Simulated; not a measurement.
# Scatterers in a linear Fe chain, part 4 of 5

Which defect blocks the current most, and in which spin?

DFT PBEsol, plane waves, PAW; relaxation of a chain's period (the session's first sound run).

So far, conductance of the junction (G₀): step 5 (the open system, 13 atoms) 0.913. Also absolute moment (μB): step 2 (relaxing the period) 3.30; step 3 (channels of the lead, other starting moments, k-mesh 1×1×36) 3.30.

## Step 7: Relaxation of the scattering region, 14 atoms

This step: DFT PBEsol, plane waves, PAW; relaxation of a junction in a chain, ends held.

System of this step: linear Fe chain, Li placed at the side, top site. The cell holds 14 atoms: 13 Fe and 1 Li. Its edges and angles: a = 7.500 Å, b = 7.500 Å, c = 28.902 Å, α = 90.0°, β = 90.0°, γ = 90.0°. Regions: held atoms, 7 atoms (7 Fe); free atoms, 7 atoms (6 Fe and 1 Li). Vacuum lies along a and b. The structure's axis is c.

7 atoms at the defect are free to relax, while 7 stay where the perfect chain has them, so that the ends still repeat as a lead.

Input file input.yaml:

```yaml
crystal:
  lattice:
    - [7.5, 0.0, 0.0]
    - [0.0, 7.5, 0.0]
    - [0.0, 0.0, 28.9019369149]
  atoms:
    - { symbol: Fe, position: [0.5, 0.5, 0.0], spin: 2.91 }
    - { symbol: Fe, position: [0.5, 0.5, 0.076923077], spin: 2.91 }
    - { symbol: Fe, position: [0.5, 0.5, 0.153846154], spin: 2.91 }
    - { symbol: Fe, position: [0.5, 0.5, 0.230769231], spin: 2.91 }
    - { symbol: Fe, position: [0.5, 0.5, 0.307692308], spin: 2.91 }
    - { symbol: Fe, position: [0.5, 0.5, 0.384615385], spin: 2.91 }
    - { symbol: Fe, position: [0.5, 0.5, 0.461538462], spin: 2.91 }
    - { symbol: Fe, position: [0.5, 0.5, 0.538461538], spin: 2.91 }
    - { symbol: Fe, position: [0.5, 0.5, 0.615384615], spin: 2.91 }
    - { symbol: Fe, position: [0.5, 0.5, 0.692307692], spin: 2.91 }
    - { symbol: Fe, position: [0.5, 0.5, 0.769230769], spin: 2.91 }
    - { symbol: Fe, position: [0.5, 0.5, 0.846153846], spin: 2.91 }
    - { symbol: Fe, position: [0.5, 0.5, 0.923076923], spin: 2.91 }
    - { symbol: Li, position: [0.5, 0.836266667, 0.461538462] }
magnetization:
  spin_polarized: true
kpoints:
  mp_grid: { grid: [1, 1, 3] }
scf:
  occupations: { method: fermi_dirac, width: 0.05 }
hamiltonian:
  xc: pbesol
relax:
  constraints: [{ sites: [0, 1, 2, 3, 10, 11, 12] }]
  f_tol: 0.03
  max_steps: 40
```

Launch:

```
$ dft run input.yaml --threads 4 --pin off --max-ram 8192MiB --backend cpu --events-out ev --progress --plain --runs-dir out
```

Numbers of over 12 decimals in the logs are rounded to 6 here.

Log:

```text
Warning: crystal.symmetry: narrowed to the stabiliser of the relax constraints — unitary ops 4 → 2; lowered at sites 3, 9 (the operations that carried what is held of a site onto what its image site leaves free; the constrained walk keeps no symmetry that its constraints do not admit)
Engine: dft, aarch64-unknown-linux-gnu
Pseudopotentials: kind: paw
Pseudopotential: Fe, paw, valence charge 16, recommended cutoff 420 eV (normal), Fe.paw
Pseudopotential: Li, paw, valence charge 3, recommended cutoff 420 eV (normal), Li.paw
Functional definition: PBEsol
  exchange = pbesol_x
  correlation = pbesol_c
Crystal: 14 atoms, lattice volume = 1625.734 Å³
Basis set: ecut = 420 eV, 31777 PW (Γ), exchange–correlation on 108×108×400 points (8 copies of the dense FFT grid, shifted against one another)
Bands: 150, of which v1, the nominal top of the filled ones, is band 106 counted from 1 (105 counted from 0)
Symmetry: 2 space group operations
k-points: 2 of 3 (time reversal used)
Non-local potential: Fe, projectors of the file, l = 0: 3, l = 1: 2, l = 2: 3, l = 3: 1
Non-local potential: Li, projectors of the file, l = 0: 3, l = 1: 2, l = 2: 1
PAW form: soft (Blöchl's): semilocal exchange-correlation on the pseudo side does not see the compensation charge
PAW frozen core: Fe, regenerated for the run's functional, and the local potential with it (the file was generated under x = pbe(κ = 0.804, μ = 0.219515), c = pbe(β = 0.066725))
PAW one-centre angular grid: Fe, 590 points (default); XC on 64 Gauss nodes
PAW one-centre angular grid: Li, 110 points (default); XC on 64 Gauss nodes
Initial density: superposition of atomic densities (neutral atoms: chi_scale 0, normalization atom)
Starting moments: Σ|m| = 37.83 μB on 13 of 14 sites
Initial wavefunctions: pseudopotential atomic-orbital guess
Functional: x = pbesol(κ = 0.804, μ = 0.123457), c = pbesol(β = 0.046)
SCF iter   1: F=—  HF=-57976.763378 eV  |F-HF|=—  |Δ(HF+E_count)|=         —  Δρ=2.88e-2 (↑2.88e-2 ↓2.11e-2)  dr2=2.23e1  dr2_m=6.05e0  M=43.088 μB ∫|m|=43.255 μB  β_m=0.30  ethr=3.10e-3  ⟨swp⟩=8.2  Hψ=2651  notcnv=0  defer=16
Mixer restart at iter 1: flushing history
preconditioner: auto → LDOS  [metal: Δε(μ)=0.008 eV  Ē_g=3.756 eV  σ=0.050 eV  W_gap=0.04  n_scr=220 (ndim 8)  ℏωp=9.4 eV  f_vac=0.647  D(μ)=47.15/eV (n_scr^D=336)]
spin=Collinear: LDOS preconditioning applied to the charge; magnetization (m = ρ↑ − ρ↓) channel mixes plain (no charge-response kernel on spin).
SCF iter   2: F=—  HF=-57982.727824 eV  |F-HF|=—  |Δ(HF+E_count)|=    5.96e0  Δρ=1.60e-2 (↑1.52e-2 ↓1.60e-2)  dr2=7.04e0  dr2_m=2.80e0  M=43.055 μB ∫|m|=43.305 μB  β_m=0.52  ethr=3.10e-3  ⟨swp⟩=3.0  Hψ=1032  notcnv=0  defer=72
[...]
relax step  35: F+E_penalty+E_count = -57992.40438287 eV  Δ(F+E_penalty+E_count) = -1.375e-1 eV  max|allowed force component| = 3.767e-1 eV/Å  Δτ_max = 0.1947 Å  (25 SCF iters, dr2 threshold 6.58e-5 eV, accepted)
relax step  40: F+E_penalty+E_count = -57993.56786321 eV  Δ(F+E_penalty+E_count) = -1.953e-1 eV  max|allowed force component| = 4.344e-1 eV/Å  Δτ_max = 0.1955 Å  (14 SCF iters, accepted)
Step failed. What follows is not a result of the run: it is the report of the last solve that finished, which converged after 14 SCF iterations.
Magnetization: 41.0354 μB (126.0177 up, 84.9823 down)
Absolute magnetization: 42.1043 μB (∫|ρ↑−ρ↓|, with the PAW one-centre terms)
Spin contamination: 0.4695 ħ² per cell (⟨S²⟩ above its minimum at these occupations)
Per-site moments (μB) at R_I (Å): [(2.903397, 0.917081), (2.901426, 0.917081), (2.894927, 0.917081), (2.578289, 0.885723), (2.669841, 0.885723), (2.623068, 0.895934), (2.724732, 0.903456), (2.652698, 0.895934), (2.804204, 0.846707), (2.546337, 0.846707), (2.864492, 0.917081), (2.885778, 0.917081), (2.913902, 0.917081), (0.022401, 1.118569)]
Free energy (F): -57993.567863 eV
Harris-Foulkes:  -57993.567863 eV  (|F-HF|=8.05e-8)
Internal energy: -57993.402752 eV  (E = F + TS)
E sigma→0 (E₀):  -57993.485307 eV
Entropy (-TS):   -0.165112 eV (-11.794 meV/atom)
Fermi energy:    -1.550482 eV
--- Per-component energies (eV) ---
  E_band       = -7001.608467
  E_kinetic    = 4543.602115
  E_local      = -86490.758430  (includes V_loc(G=0)·N_el)
  E_nonlocal   = 2953.259198
  E_hartree    = 38963.049554
  E_xc         = -1470.180051
  E_vxc        = -1897.834635  (∫ρ·V_xc dr)
  E_paw        = -17464.980664  (= ΣΔE_a)
  E_vpaw       = -4035.999598  (= ΣTr[D̂ρ^β])
  E_aug_tail   = 0.010921  (compensation charges beyond the density's cutoff)
  E_ewald      = 970.264982
  E_core_change = 2.329622  (= ΣΔE_core)
  E_smearing   = -0.165112  (= −TS)
  E_closure    = -0.000000  (closes the sum)
  Σ components = -57993.567863   (vs F -57993.567863, Δ=0.00e0)
--- Forces (eV/Å), atoms counted from 1 ---
  atom   1  Fe     0.00000000     0.04169759     0.09918685
  atom   2  Fe     0.00000000    -0.04649740    -0.16203378
  atom   3  Fe     0.00000000    -0.17676997     0.32219747
  atom   4  Fe     0.00000000     0.23458549     0.24700158
  atom   5  Fe     0.00000000    -0.21196811     0.30500963
  atom   6  Fe     0.00000000     0.28828058    -0.32999861
  atom   7  Fe     0.00000000    -0.11917333    -0.06673745
  atom   8  Fe     0.00000000    -0.08718911    -0.20053277
  atom   9  Fe     0.00000000     0.05081518     0.43439159
  atom  10  Fe     0.00000000     0.09364144     0.12058787
  atom  11  Fe     0.00000000    -0.29567597    -0.49002813
  atom  12  Fe     0.00000000     0.19578888    -0.10343739
  atom  13  Fe     0.00000000    -0.08293009    -0.01379836
  atom  14  Li     0.00000000     0.11541224    -0.16191443
  max |Σ_I F_I| component: 1.06e-4 eV/Å
End of that report.
Error: geometry relaxation did not converge after 40 steps: max|allowed force component| = 4.34e-1 eV/Å (threshold 3.0e-2). Raise `relax.max_steps` over both its present limit and 40, loosen `relax.f_tol`, or start from a geometry closer to equilibrium. Where this run's directory can be resumed (`checkpoint.write`), a resume goes on for up to `relax.max_steps` more
```

It took 32 min on 4 threads of Arm Neoverse V2, shared host; peak memory 3.9 GiB.

The run stopped without converging, so none of its numbers is a property of the system.

The program's message: “Error: geometry relaxation did not converge after 40 steps: max|allowed force component| = 4.34e-1 eV/Å (threshold 3.0e-2). Raise `relax.max_steps` over both its present limit and 40, loosen `relax.f_ …”

## Step 8: Relaxation of the scattering region, 15 atoms

System of this step: linear Fe chain, CO placed at the side, top site. The cell holds 15 atoms: 13 Fe, 1 C and 1 O. Cell: a = 7.500 Å, b = 7.500 Å, c = 28.902 Å, α = 90.0°, β = 90.0°, γ = 90.0°. Regions: held atoms, 7 atoms (7 Fe); free atoms, 8 atoms (6 Fe, 1 C and 1 O). Vacuum lies along a and b. The structure's axis is c.

8 atoms at the defect are free to relax, while 7 stay where the perfect chain has them, so that the ends still repeat as a lead.

Changes to input.yaml since step 7:

```diff
@@ -19,3 +19,4 @@
     - { symbol: Fe, position: [0.5, 0.5, 0.923076923], spin: 2.91 }
-    - { symbol: Li, position: [0.5, 0.836266667, 0.461538462] }
+    - { symbol: C, position: [0.5, 0.769013333, 0.461538462] }
+    - { symbol: O, position: [0.5, 0.922346667, 0.461538462], spin: 0.3 }
 magnetization:
```

Log:

```text
Warning: crystal.symmetry: narrowed to the stabiliser of the relax constraints — unitary ops 4 → 2; lowered at sites 3, 9 (the operations that carried what is held of a site onto what its image site leaves free; the constrained walk keeps no symmetry that its constraints do not admit)
Engine: dft, aarch64-unknown-linux-gnu
Pseudopotentials: kind: paw
Pseudopotential: Fe, paw, valence charge 16, recommended cutoff 420 eV (normal), Fe.paw
Pseudopotential: C, paw, valence charge 4, recommended cutoff 420 eV (normal), C.paw
Pseudopotential: O, paw, valence charge 6, recommended cutoff 420 eV (normal), O.paw
Functional definition: PBEsol
  exchange = pbesol_x
  correlation = pbesol_c
Crystal: 15 atoms, lattice volume = 1625.734 Å³
Basis set: ecut = 420 eV, 31777 PW (Γ), exchange–correlation on 108×108×400 points (8 copies of the dense FFT grid, shifted against one another)
Bands: 154, of which v1, the nominal top of the filled ones, is band 109 counted from 1 (108 counted from 0)
Symmetry: 2 space group operations
k-points: 2 of 3 (time reversal used)
Non-local potential: Fe, projectors of the file, l = 0: 3, l = 1: 2, l = 2: 3, l = 3: 1
Non-local potential: C, projectors of the file, l = 0: 2, l = 1: 2, l = 2: 1
Non-local potential: O, projectors of the file, l = 0: 2, l = 1: 2, l = 2: 1
PAW form: soft (Blöchl's): semilocal exchange-correlation on the pseudo side does not see the compensation charge
PAW frozen core: Fe, regenerated for the run's functional, and the local potential with it (the file was generated under x = pbe(κ = 0.804, μ = 0.219515), c = pbe(β = 0.066725))
PAW frozen core: C, regenerated for the run's functional, and the local potential with it (the file was generated under x = pbe(κ = 0.804, μ = 0.219515), c = pbe(β = 0.066725))
PAW frozen core: O, regenerated for the run's functional, and the local potential with it (the file was generated under x = pbe(κ = 0.804, μ = 0.219515), c = pbe(β = 0.066725))
PAW one-centre angular grid: Fe, 590 points (default); XC on 64 Gauss nodes
PAW one-centre angular grid: C, 110 points (default); XC on 64 Gauss nodes
PAW one-centre angular grid: O, 110 points (default); XC on 64 Gauss nodes
Initial density: superposition of atomic densities (neutral atoms: chi_scale 0, normalization atom)
Starting moments: Σ|m| = 38.13 μB on 14 of 15 sites
Initial wavefunctions: pseudopotential atomic-orbital guess
Functional: x = pbesol(κ = 0.804, μ = 0.123457), c = pbesol(β = 0.046)
SCF iter   1: F=—  HF=-58577.659625 eV  |F-HF|=—  |Δ(HF+E_count)|=         —  Δρ=2.89e-2 (↑2.89e-2 ↓2.24e-2)  dr2=2.02e1  dr2_m=6.35e0  M=43.294 μB ∫|m|=43.570 μB  β_m=0.30  ethr=3.10e-3  ⟨swp⟩=7.8  Hψ=2508  notcnv=0  defer=26
Mixer restart at iter 1: flushing history
[...]
relax step  35: F+E_penalty+E_count = -58598.28999941 eV  Δ(F+E_penalty+E_count) = -1.305e-1 eV  max|allowed force component| = 3.801e-1 eV/Å  Δτ_max = 0.1951 Å  (18 SCF iters, dr2 threshold 1.00e-4 eV, accepted)
relax step  40: F+E_penalty+E_count = -58598.71035843 eV  Δ(F+E_penalty+E_count) = -6.839e-2 eV  max|allowed force component| = 1.546e-1 eV/Å  Δτ_max = 0.1951 Å  (34 SCF iters, accepted)
Step failed. What follows is not a result of the run: it is the report of the last solve that finished, which converged after 34 SCF iterations.
Magnetization: 39.9779 μB (128.9889 up, 89.0111 down)
Absolute magnetization: 41.6346 μB (∫|ρ↑−ρ↓|, with the PAW one-centre terms)
Spin contamination: 0.5417 ħ² per cell (⟨S²⟩ above its minimum at these occupations)
Per-site moments (μB) at R_I (Å): [(2.943964, 0.917081), (2.903689, 0.917081), (2.906776, 0.917081), (3.053107, 0.917081), (2.746598, 0.891959), (2.374780, 0.778194), (1.960981, 0.768266), (2.470461, 0.821623), (2.779835, 0.921430), (2.658177, 0.911238), (2.945696, 0.917081), (2.931486, 0.917081), (2.886010, 0.917081), (-0.072057, 0.521293), (-0.062351, 0.521293)]
Free energy (F): -58598.710358 eV
Harris-Foulkes:  -58598.710358 eV  (|F-HF|=1.76e-8)
Internal energy: -58598.533945 eV  (E = F + TS)
E sigma→0 (E₀):  -58598.622152 eV
Entropy (-TS):   -0.176413 eV (-11.761 meV/atom)
Fermi energy:    -1.702289 eV
--- Per-component energies (eV) ---
  E_band       = -7058.104135
  E_kinetic    = 4778.343762
  E_local      = -94289.030298  (includes V_loc(G=0)·N_el)
  E_nonlocal   = 3058.265670
  E_hartree    = 42743.814570
  E_xc         = -1579.785384
  E_vxc        = -2036.281909  (∫ρ·V_xc dr)
  E_paw        = -17687.632260  (= ΣΔE_a)
  E_vpaw       = -4057.052315  (= ΣTr[D̂ρ^β])
  E_aug_tail   = 0.013354  (compensation charges beyond the density's cutoff)
  E_ewald      = 4375.090631
  E_core_change = 2.386010  (= ΣΔE_core)
  E_smearing   = -0.176413  (= −TS)
  E_closure    = -0.000000  (closes the sum)
  Σ components = -58598.710358   (vs F -58598.710358, Δ=0.00e0)
--- Forces (eV/Å), atoms counted from 1 ---
  atom   1  Fe     0.00000000    -0.01209011     0.23970075
  atom   2  Fe     0.00000000    -0.00283492    -0.73498481
  atom   3  Fe     0.00000000     0.00606876     1.62899717
  atom   4  Fe     0.00000000    -0.00422727    -1.08221751
  atom   5  Fe     0.00000000     0.05356393     0.04454983
  atom   6  Fe     0.00000000     0.00768486     0.08733157
  atom   7  Fe     0.00000000     0.07613667     0.03505054
  atom   8  Fe     0.00000000    -0.04233918     0.07854002
[...]
atom  12  Fe     0.00000000    -0.07756375    -0.69475700
  atom  13  Fe     0.00000000     0.05267732     0.15871278
  atom  14  C      0.00000000    -0.08168764     0.15461863
  atom  15  O      0.00000000    -0.01839235    -0.06417531
  max |Σ_I F_I| component: 1.98e-5 eV/Å
End of that report.
Error: geometry relaxation did not converge after 40 steps: max|allowed force component| = 1.55e-1 eV/Å (threshold 3.0e-2). Raise `relax.max_steps` over both its present limit and 40, loosen `relax.f_tol`, or start from a geometry closer to equilibrium. Where this run's directory can be resumed (`checkpoint.write`), a resume goes on for up to `relax.max_steps` more
```

Run time: 33 min. Hardware: 4 threads; peak memory 4.1 GiB.

The run stopped without converging, so none of its numbers is a property of the system.

The program's message: “Error: geometry relaxation did not converge after 40 steps: max|allowed force component| = 1.55e-1 eV/Å (threshold 3.0e-2). Raise `relax.max_steps` over both its present limit and 40, loosen `relax.f_ …”

[end of part 4 of 5]

[Logs are printed without paths, hosts, clocks, repeated set-up lines and the standing remarks that a program may print on its own settings, such as how far it seeks lower states.]

[Hosts, paths, dates, database ids (printed as entryN), source tags and the programs' standing remarks are cut or masked in the printed files.]
